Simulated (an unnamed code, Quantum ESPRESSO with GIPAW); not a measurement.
# Al4B8Li6O21: which units give the 17O lines?

The model is an aluminoborate glass of 39 atoms, Al4B8Li6O21, relaxed by DFT. Its 17O parameters were calculated by GIPAW (PBE, shifts against liquid water), field gradients by PAW.

Simulated spectrum: 17O fast MAS, 16.4 T (94.7 MHz), central transition to second order, lines broadened by 8 ppm; rigid lattice, with dipolar and J couplings and satellite transitions left out.

δ (ppm), intensity and a bar:
```
    148.8       0.00 
    143.4       0.00 
    138.0       0.00 
    132.6       0.00 
    127.3       0.00 
    121.9       0.00 
    116.5       0.02 
    111.2       0.08 ##
    105.8       0.12 ####
    100.4       0.13 ####
     95.1       0.11 ###
     89.7       0.11 ###
     84.3       0.15 #####
     78.9       0.25 ########
     73.6       0.37 ###########
     68.2       0.49 ###############
     62.8       0.68 ####################
     57.5       0.82 #########################
     52.1       0.96 #############################
     49.0       1.00 ##############################
     46.7       0.98 #############################
     41.3       0.86 ##########################
     36.0       0.66 ####################
     30.6       0.46 ##############
     25.2       0.28 ########
     19.9       0.21 ######
     14.5       0.23 #######
      9.1       0.17 #####
      3.7       0.08 ##
     -1.6       0.02 #
     -7.0       0.01 
    -12.4       0.00 
    -17.7       0.00 
    -23.1       0.00 
    -28.5       0.00 
    -33.9       0.00 
    -38.8       0.00
```

Well-separated maxima, weaker and overlapping ones left out (ppm: height): 49.0: 1.00.

```
line  δ_iso (ppm)  span on the shift scale (ppm)  |C_Q| (MHz)   η_Q
   1        113.7                          225.8         3.82  0.33
   2        101.7                           58.9         6.86  0.39
   3        100.1                          175.7         6.35  0.77
   4         96.5                          137.9         6.29  0.50
   5         88.9                          113.6         6.81  0.68
   6         83.6                          133.2         5.18  0.36
   7         82.2                          122.3         4.76  0.99
   8         77.7                          152.4         3.97  0.57
   9         71.1                          100.7         6.26  0.84
  10         67.5                          136.1         4.86  0.85
  11         67.0                           23.8         3.94  0.91
  12         66.0                          124.9         5.20  0.98
  13         65.4                          120.0         5.27  0.68
  14         65.3                          135.2         5.68  0.55
  15         62.8                           90.6         3.71  0.98
  16         61.3                          114.7         5.26  0.78
  17         58.5                           19.3         3.12  0.87
  18         56.8                          104.8         5.05  0.41
  19         53.5                           35.1         3.90  0.55
  20         46.5                           79.2         4.20  0.96
  21         19.4                           35.0         3.44  0.24
```

Which structural unit stands behind each line?

In the model: non-bridging B-O: lines 1, 8; bridging B-O-B: lines 2, 3, 4, 5, 9; bridging Al-O-B: lines 6, 7, 10, 12, 13, 14, 15, 16, 17, 18, 19, 20; O on 3 (AlAlB): line 11; O on 3 (AlAlAl): line 21. Some classes lie closer than the error of the calculation, or overlap, so these parameters alone don't settle every line.

```
atom      surroundings    further  mean bond (Å)  bridge angle (°)  δ_iso (ppm)
 O21  non-bridging B-O  near 2 Li          1.321                 -        113.7
 O22    bridging B-O-B          -          1.372               150        101.7
 O23    bridging B-O-B          -          1.377               140        100.1
 O38    bridging B-O-B          -          1.406               132         96.5
 O35    bridging B-O-B  near 1 Li          1.424               137         88.9
 O24   bridging Al-O-B  near 1 Li          1.588               140         83.6
 O30   bridging Al-O-B          -          1.541               152         82.2
 O25  non-bridging B-O  near 3 Li          1.357                 -         77.7
 O36    bridging B-O-B  near 2 Li          1.445               126         71.1
 O31   bridging Al-O-B  near 1 Li          1.632               142         67.5
 O37    O on 3 (AlAlB)          -          1.755                 -         67.0
 O34   bridging Al-O-B  near 1 Li          1.593               128         66.0
 O28   bridging Al-O-B  near 1 Li          1.573               121         65.4
 O20   bridging Al-O-B  near 1 Li          1.580               118         65.3
 O32   bridging Al-O-B  near 2 Li          1.588               118         62.8
 O19   bridging Al-O-B  near 1 Li          1.576               119         61.3
 O39   bridging Al-O-B  near 2 Li          1.660                95         58.5
 O33   bridging Al-O-B  near 1 Li          1.558               159         56.8
 O26   bridging Al-O-B  near 2 Li          1.637               119         53.5
 O27   bridging Al-O-B  near 2 Li          1.605               120         46.5
 O29   O on 3 (AlAlAl)          -          1.801                 -         19.4
```

Non-bridging oxygens have smaller couplings than bridging ones (mean P_Q 4.0 against 5.7 MHz), as their bonds to the modifiers are more ionic. The shares of structural units belong to this one small cell, cooled at 100 K/ps, and are not those of a real glass. In tests on four oxide crystals this set-up gave field gradients 4 to 9 % above those of a second PAW code at oxygen, and 6 % below at Al in corundum. The k mesh (2×2×2, shifted) is coarse and was not converged for this cell. The reference line of 17O has a scatter of 5.0 ppm.

Measured cost of this study's runs, whether or not they are used above (PBE, Li6Al4B8O21, 39 atoms, k-mesh 2×2×2), on shared hosts:

| program | run | cutoff | hardware | wall time |
| --- | --- | --- | --- | --- |
| unnamed code | SCF and fields at the nuclei | 420 eV | 4 threads of Arm Neoverse V1 | 17 s |

Each time is that of one step. Some steps read the files of earlier runs, which need not all be listed here.

[Logs are printed without paths, hosts, clocks, repeated set-up lines and the standing remarks that a program may print on its own settings, such as how far it seeks lower states.]

[Hosts, paths, dates, database ids (printed as entryN), source tags and the programs' standing remarks are cut or masked in the printed files.]

[Where a shifted k mesh is named, it is that of the shielding runs; field gradients and relaxations by the unnamed code can have run on the unshifted mesh.]

[This study's Quantum ESPRESSO runs used a patched development version (8.0dev).]
